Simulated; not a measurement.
Entries from a set of simulations; values are calculated unless marked as measured.

```json
{"subject": "5-layer blue phosphorene (AA') in a perpendicular field", "lattice_ang": [[3.2479, -0.0, 0.0], [-1.624, 2.8128, -0.0], [0.0, 0.0, 39.8546]], "atoms": [["P", 0.6667, 0.3333, 0.2258], ["P", 0.3333, 0.6667, 0.2571], ["P", 0.3333, 0.6667, 0.3552], ["P", 0.6667, 0.3333, 0.3865], ["P", 0.6667, 0.3333, 0.4844], ["P", 0.3333, 0.6667, 0.5156], ["P", 0.3333, 0.6667, 0.6135], ["P", 0.6667, 0.3333, 0.6448], ["P", 0.6667, 0.3333, 0.7429], ["P", 0.3333, 0.6667, 0.7742]], "method": "plane-wave DFT, PBE-D3(BJ), built-in PAW (and 1 further level or step)", "program": "unnamed code", "settings_of_one_run": "cutoff 420 eV, 18×18×1 k-mesh, smearing width 0.02585 eV, 5 layers, stack 5-layer blue phosphorene (AA'), PAW set soft 2", "cost": "6 runs, 6.8 min in all on 2 threads of Arm Neoverse V2, shared host (the runs of this entry)", "notes": "The program’s warnings: xc potential rough in thin density. Semilocal functionals give gaps that are too small, and excitons are not included.", "results": {"gap_without_field": "1.08 eV", "ionisation_energy_upper_face": "5.57 eV", "electron_affinity_upper_face": "4.50 eV", "equivalent_conductor_thickness_atoms_held": "19.0 Å"}}
```

[Logs are printed without paths, hosts, clocks, repeated set-up lines and the standing remarks that a program may print on its own settings, such as how far it seeks lower states.]

[Hosts, paths, dates, database ids (printed as entryN), source tags and the programs' standing remarks are cut or masked in the printed files.]

[Maps of the electrostatic potential energy from the program leave out the sawtooth potential of an applied field or a dipole correction, so their vacuum need not be flat; planar profiles and work functions include it.]
